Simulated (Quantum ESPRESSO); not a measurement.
# Band extrema and thermoelectric coefficients of KMgBr3 (invented, perovskite type)

Wanted: the gap, valleys, effective masses and constant-relaxation-time transport of KMgBr3 (invented, perovskite type).

Main program and level: Quantum ESPRESSO 7.5; DFT PBE, scalar-relativistic, plane waves, GBRV ultrasoft pseudopotentials.

## (1) Starting point

It takes space group Pm-3m (No. 221, cubic). The conventional cell has a = 5.360 Å, b = 5.360 Å, c = 5.360 Å, α = 90.00°, β = 90.00°, γ = 90.00°. Nearest to K lie 12 Br at 3.79 Å. Nearest to Mg lie 6 Br at 2.68 Å. Nearest to Br lie 2 Mg at 2.68 Å and 4 K at 3.79 Å. Farther neighbours and most contacts between anions are not listed.

## (2) A first look on a coarse mesh

A cheap first run: it tells metal from semiconductor and sets the mesh and the occupations of what follows.

File probe.in:

```
&CONTROL
  calculation = 'scf'
  prefix      = 'x'
  outdir      = './tmp'
  pseudo_dir  = './pseudo'
  tprnfor     = .true.
  tstress     = .true.
  verbosity   = 'high'
/
&SYSTEM
  ibrav       = 0
  nat         = 5
  ntyp        = 3
  ecutwfc     = 45.0
  ecutrho     = 270.0
  occupations = 'smearing'
  smearing    = 'gaussian'
  degauss     = 0.01
/
&ELECTRONS
  conv_thr         = 1.0d-07
  mixing_beta      = 0.7
  electron_maxstep = 100
/
ATOMIC_SPECIES
 K      39.0983  K.upf
 Mg     24.3050  Mg.upf
 Br     79.9040  Br.upf
CELL_PARAMETERS angstrom
     5.360000000    0.000000000    0.000000000
     0.000000000    5.360000000    0.000000000
     0.000000000    0.000000000    5.360000000
ATOMIC_POSITIONS crystal
 K      0.000000000   0.000000000   0.000000000
 Mg     0.500000000   0.500000000   0.500000000
 Br     0.500000000   0.500000000   0.000000000
 Br     0.500000000   0.000000000   0.500000000
 Br     0.000000000   0.500000000   0.500000000
K_POINTS automatic
 4 4 4 0 0 0
```

Run with:

```console
OMP_NUM_THREADS=1 mpirun -n 4 pw.x -nk 4 -in probe.in > probe.out
```

What it wrote:

```text
Program PWSCF v.7.5

     This program is part of the open-source Quantum ESPRESSO suite
     for quantum simulation of materials; please cite
         "P. Giannozzi et al., J. Phys.:Condens. Matter 21 395502 (2009);
         "P. Giannozzi et al., J. Phys.:Condens. Matter 29 465901 (2017);
         "P. Giannozzi et al., J. Chem. Phys. 152 154105 (2020);
     in publications or presentations arising from this work. More details at

     Message from routine setup:
     using ibrav=0 with symmetry is DISCOURAGED, use correct ibrav instead

     G-vector sticks info
     --------------------
     sticks:   dense  smooth     PW     G-vecs:    dense   smooth      PW
     Sum        2217    1473    429                78013    42379    6667

     Using Slab Decomposition

     bravais-lattice index     =            0
     lattice parameter (alat)  =      10.1289  a.u.
     unit-cell volume          =    1039.1805 (a.u.)^3
     number of atoms/cell      =            5
     number of atomic types    =            3
     number of electrons       =        40.00
     number of Kohn-Sham states=           24
     kinetic-energy cutoff     =      45.0000  Ry
     charge density cutoff     =     270.0000  Ry
     scf convergence threshold =      1.0E-07
     mixing beta               =       0.7000
     number of iterations used =            8  plain     mixing
     Exchange-correlation=  SLA  PW   PBX  PBC
                           (   1   4   3   4   0   0   0)

     celldm(1)=  10.128932  celldm(2)=   0.000000  celldm(3)=   0.000000
     celldm(4)=   0.000000  celldm(5)=   0.000000  celldm(6)=   0.000000

     crystal axes: (cart. coord. in units of alat)
               a(1) = (   1.000000   0.000000   0.000000 )
               a(2) = (   0.000000   1.000000   0.000000 )
               a(3) = (   0.000000   0.000000   1.000000 )

     reciprocal axes: (cart. coord. in units 2 pi/alat)
               b(1) = (  1.000000  0.000000  0.000000 )
               b(2) = (  0.000000  1.000000  0.000000 )
               b(3) = (  0.000000  0.000000  1.000000 )

     PseudoPot. # 1 for K  read from file:
     ./pseudo/K.upf
     Pseudo is Ultrasoft + core correction, Zval =  9.0
     Using radial grid of  841 points,  6 beta functions with:
                l(1) =   0
                l(2) =   0
                l(3) =   1
                l(4) =   1
                l(5) =   2
                l(6) =   2
     Q(r) pseudized with  6 coefficients,  rinner =    1.500   1.500   1.500
                                                       1.500   1.500

     PseudoPot. # 2 for Mg read from file:
     ./pseudo/Mg.upf
     Pseudo is Ultrasoft, Zval = 10.0
     Using radial grid of  821 points,  7 beta functions with:
                l(1) =   0
                l(2) =   0
                l(3) =   0
                l(4) =   1
                l(5) =   1
                l(6) =   2
                l(7) =   2
     Q(r) pseudized with  8 coefficients,  rinner =    1.200   1.200   1.200
                                                       1.200   1.200

     PseudoPot. # 3 for Br read from file:
     ./pseudo/Br.upf
     Pseudo is Ultrasoft + core correction, Zval =  7.0
     Using radial grid of  879 points,  6 beta functions with:
                l(1) =   0
                l(2) =   0
                l(3) =   1
                l(4) =   1
                l(5) =   2
                l(6) =   2
     Q(r) pseudized with  8 coefficients,  rinner =    1.100   1.100   1.100
                                                       1.100   1.100

     atomic species   valence    mass     pseudopotential
     K                 9.00    39.09830     K ( 1.00)
     Mg               10.00    24.30500     Mg( 1.00)
     Br                7.00    79.90400     Br( 1.00)

     48 Sym. Ops., with inversion, found

                                    s                        frac. trans.

      isym =  1     identity

 cryst.   s( 1) = (     1          0          0      )
                  (     0          1          0      )
                  (     0          0          1      )

 cart.    s( 1) = (  1.0000000  0.0000000  0.0000000 )
                  (  0.0000000  1.0000000  0.0000000 )
                  (  0.0000000  0.0000000  1.0000000 )

      isym =  2     180 deg rotation - cart. axis [0,0,1]

 cryst.   s( 2) = (    -1          0          0      )
                  (     0         -1          0      )
                  (     0          0          1      )

 cart.    s( 2) = ( -1.0000000  0.0000000  0.0000000 )
                  (  0.0000000 -1.0000000  0.0000000 )
                  (  0.0000000  0.0000000  1.0000000 )

      isym =  3     180 deg rotation - cart. axis [0,1,0]

 cryst.   s( 3) = (    -1          0          0      )
                  (     0          1          0      )
                  (     0          0         -1      )

 cart.    s( 3) = ( -1.0000000  0.0000000  0.0000000 )
                  (  0.0000000  1.0000000  0.0000000 )
                  (  0.0000000  0.0000000 -1.0000000 )

      isym =  4     180 deg rotation - cart. axis [1,0,0]

 cryst.   s( 4) = (     1          0          0      )
                  (     0         -1          0      )
                  (     0          0         -1      )

 cart.    s( 4) = (  1.0000000  0.0000000  0.0000000 )
                  (  0.0000000 -1.0000000  0.0000000 )
                  (  0.0000000  0.0000000 -1.0000000 )

      isym =  5     180 deg rotation - cart. axis [1,1,0]

 cryst.   s( 5) = (     0          1          0      )
[...]
cart.    s( 5) = (  0.0000000  1.0000000  0.0000000 )
[...]
isym =  6     180 deg rotation - cart. axis [1,-1,0]

 cryst.   s( 6) = (     0         -1          0      )
[...]
cart.    s( 6) = (  0.0000000 -1.0000000  0.0000000 )
[...]
isym =  7      90 deg rotation - cart. axis [0,0,-1]

 cryst.   s( 7) = (     0         -1          0      )
[...]
cart.    s( 7) = (  0.0000000  1.0000000  0.0000000 )
[...]
isym =  8      90 deg rotation - cart. axis [0,0,1]

 cryst.   s( 8) = (     0          1          0      )
[...]
cart.    s( 8) = (  0.0000000 -1.0000000  0.0000000 )
[...]
isym =  9     180 deg rotation - cart. axis [1,0,1]

 cryst.   s( 9) = (     0          0          1      )
[...]
cart.    s( 9) = (  0.0000000  0.0000000  1.0000000 )
[...]
isym = 10     180 deg rotation - cart. axis [-1,0,1]

[...]
-72.7610 -39.5230 -39.5230 -39.5230 -26.5000 -11.2890 -10.7591 -10.6596
    -9.9612  -9.9612  -9.9420  -0.5468  -0.5257  -0.5257   1.2370   1.4001
     1.4001   1.4527   1.7646   1.7646   5.9423   7.3188   8.8232   9.1484

     occupation numbers
     1.0000   1.0000   1.0000   1.0000   1.0000   1.0000   1.0000   1.0000
     1.0000   1.0000   1.0000   1.0000   1.0000   1.0000   1.0000   1.0000
     1.0000   1.0000   1.0000   1.0000   0.0000   0.0000   0.0000   0.0000

          k = 0.0000 0.0000-0.5000 (  5294 PWs)   bands (ev):

   -72.7610 -39.5230 -39.5230 -39.5230 -26.4999 -11.1772 -10.8905 -10.6568
    -9.9603  -9.9603  -9.9256  -0.3905  -0.3905  -0.3732   0.6586   1.1643
     1.1643   1.3441   1.7209   1.7209   7.1816   8.6106   8.6468   9.8690

     occupation numbers
     1.0000   1.0000   1.0000   1.0000   1.0000   1.0000   1.0000   1.0000
[...]
k = 0.0000 0.2500 0.2500 (  5287 PWs)   bands (ev):

[...]
occupation numbers
[...]
k = 0.0000 0.2500-0.5000 (  5320 PWs)   bands (ev):

[...]
occupation numbers
[...]
k = 0.0000-0.5000-0.5000 (  5280 PWs)   bands (ev):

[...]
occupation numbers
[...]
k = 0.2500 0.2500 0.2500 (  5286 PWs)   bands (ev):

[...]
occupation numbers
[...]
k = 0.2500 0.2500-0.5000 (  5302 PWs)   bands (ev):

[...]
occupation numbers
[...]
k = 0.2500-0.5000-0.5000 (  5292 PWs)   bands (ev):

[...]
occupation numbers
[...]
1.0000   1.0000   1.0000   1.0000   1.0000   1.0000   1.0000   1.0000
     1.0000   1.0000   1.0000   1.0000   0.0000   0.0000   0.0000   0.0000

          k =-0.5000-0.5000-0.5000 (  5400 PWs)   bands (ev):

   -72.7610 -39.5230 -39.5230 -39.5230 -26.4996 -10.8747 -10.8747 -10.8747
    -9.9705  -9.9705  -9.9705  -2.3135   0.1371   0.1371   0.1371   1.2578
     1.2578   2.3314   2.3314   2.3314   7.6747   7.9782   7.9782   7.9782

     occupation numbers
     1.0000   1.0000   1.0000   1.0000   1.0000   1.0000   1.0000   1.0000
     1.0000   1.0000   1.0000   1.0000   1.0000   1.0000   1.0000   1.0000
     1.0000   1.0000   1.0000   1.0000   0.0000   0.0000   0.0000   0.0000

     the Fermi energy is     3.2279 ev

!    total energy              =    -323.42697532 Ry
     estimated scf accuracy    <       0.00000007 Ry
     smearing contrib. (-TS)   =      -0.00000000 Ry
     internal energy E=F+TS    =    -323.42697532 Ry

     The total energy is F=E-TS. E is the sum of the following terms:
     one-electron contribution =    -156.89262354 Ry
     hartree contribution      =      86.75410497 Ry
     xc contribution           =    -104.53357509 Ry
     ewald contribution        =    -148.75488166 Ry

     convergence has been achieved in   6 iterations

     Forces acting on atoms (cartesian axes, Ry/au):

     atom    1 type  1   force =     0.00000000    0.00000000    0.00000000
     atom    2 type  2   force =     0.00000000    0.00000000    0.00000000
     atom    3 type  3   force =     0.00000000    0.00000000    0.00000000
     atom    4 type  3   force =     0.00000000    0.00000000    0.00000000
     atom    5 type  3   force =     0.00000000    0.00000000    0.00000000
     The non-local contrib.  to forces
     atom    1 type  1   force =     0.00000000    0.00000000    0.00000000
     atom    2 type  2   force =     0.00000000    0.00000000    0.00000000
     atom    3 type  3   force =     0.00000000    0.00000000    0.00000000
     atom    4 type  3   force =     0.00000000    0.00000000    0.00000000
     atom    5 type  3   force =     0.00000000    0.00000000    0.00000000
     The ionic contribution  to forces
     atom    1 type  1   force =    -0.00000000   -0.00000000   -0.00000000
     atom    2 type  2   force =     0.00000000    0.00000000    0.00000000
     atom    3 type  3   force =     0.00000000    0.00000000   -0.00000000
     atom    4 type  3   force =     0.00000000   -0.00000000    0.00000000
     atom    5 type  3   force =    -0.00000000    0.00000000    0.00000000
     The local contribution  to forces
     atom    1 type  1   force =     0.00000000    0.00000000    0.00000000
[...]
The core correction contribution to forces
[...]
The Hubbard contrib.    to forces
[...]
atom    3 type  3   force =     0.00000000    0.00000000    0.00000000
     atom    4 type  3   force =     0.00000000    0.00000000    0.00000000
     atom    5 type  3   force =     0.00000000    0.00000000    0.00000000
     The SCF correction term to forces
     atom    1 type  1   force =     0.00000000   -0.00000000    0.00000000
     atom    2 type  2   force =    -0.00000000   -0.00000000    0.00000000
     atom    3 type  3   force =     0.00000000   -0.00000000    0.00000000
     atom    4 type  3   force =    -0.00000000   -0.00000000    0.00000000
     atom    5 type  3   force =     0.00000000    0.00000000   -0.00000000

     Total force =     0.000000     Total SCF correction =     0.000000

     Computing stress (Cartesian axis) and pressure

          total   stress  (Ry/bohr**3)                   (kbar)     P=       -0.62
  -0.00000424   0.00000000   0.00000000           -0.62        0.00        0.00
   0.00000000  -0.00000424   0.00000000            0.00       -0.62        0.00
   0.00000000   0.00000000  -0.00000424            0.00        0.00       -0.62

     kinetic stress (kbar)   5738.34      0.00      0.00
                                0.00   5738.34      0.00
                                0.00      0.00   5738.34

     local   stress (kbar)   -619.38     -0.00      0.00
                               -0.00   -619.38      0.00
                                0.00      0.00   -619.38

     nonloc. stress (kbar)     63.85      0.00      0.00
                                0.00     63.85      0.00
                                0.00      0.00     63.85

     hartree stress (kbar)   4093.60     -0.00      0.00
                               -0.00   4093.60      0.00
                                0.00      0.00   4093.60

     exc-cor stress (kbar)   6528.58     -0.00      0.00
                               -0.00   6528.58      0.00
                                0.00      0.00   6528.58

     corecor stress (kbar)  -8786.43     -0.00     -0.00
                               -0.00  -8786.43     -0.00
                               -0.00     -0.00  -8786.43

     ewald   stress (kbar)  -7019.18     -0.00      0.00
                               -0.00  -7019.18      0.00
                                0.00      0.00  -7019.18

     hubbard stress (kbar)      0.00      0.00      0.00
                                0.00      0.00      0.00
                                0.00      0.00      0.00

     DFT-D   stress (kbar)      0.00      0.00      0.00
[...]
XDM     stress (kbar)      0.00      0.00      0.00
[...]
dft-nl  stress (kbar)      0.00      0.00      0.00
                                0.00      0.00      0.00
                                0.00      0.00      0.00

     TS-vdW  stress (kbar)      0.00      0.00      0.00
                                0.00      0.00      0.00
                                0.00      0.00      0.00

     MDB     stress (kbar)      0.00      0.00      0.00
                                0.00      0.00      0.00
                                0.00      0.00      0.00

     3D-RISM stress (kbar)      0.00      0.00      0.00
                                0.00      0.00      0.00
                                0.00      0.00      0.00

     Writing all to output data dir ./tmp/x.save/ :
     XML data file, charge density, pseudopotentials, collected wavefunctions

   JOB DONE.
```

Run time: 19 s. Hardware: 4 MPI ranks of Intel Xeon Platinum 8488C (Sapphire Rapids), shared host; peak memory 0.16 GiB.

A gap read on the k-mesh alone can miss the band edges.

This step gave:

```yaml
free_energy: -4400.4482 eV
energy_per_atom: -880.0896 eV
volume_per_atom: 30.80 Å³
pressure: -0.062 GPa
gap_on_the_ground_state_mesh: 2.652 eV
```

The cell starts near rest (-0.1 GPa), and the mesh shows a gap of 2.65 eV.

(Part 1 of 6 ends here.)

[Launcher and loader lines and one remark on files are left out of these logs.]

[Logs are printed without paths, hosts, clocks, repeated set-up lines and the standing remarks that a program may print on its own settings, such as how far it seeks lower states.]

[Hosts, paths, dates, database ids (printed as entryN), source tags and the programs' standing remarks are cut or masked in the printed files.]
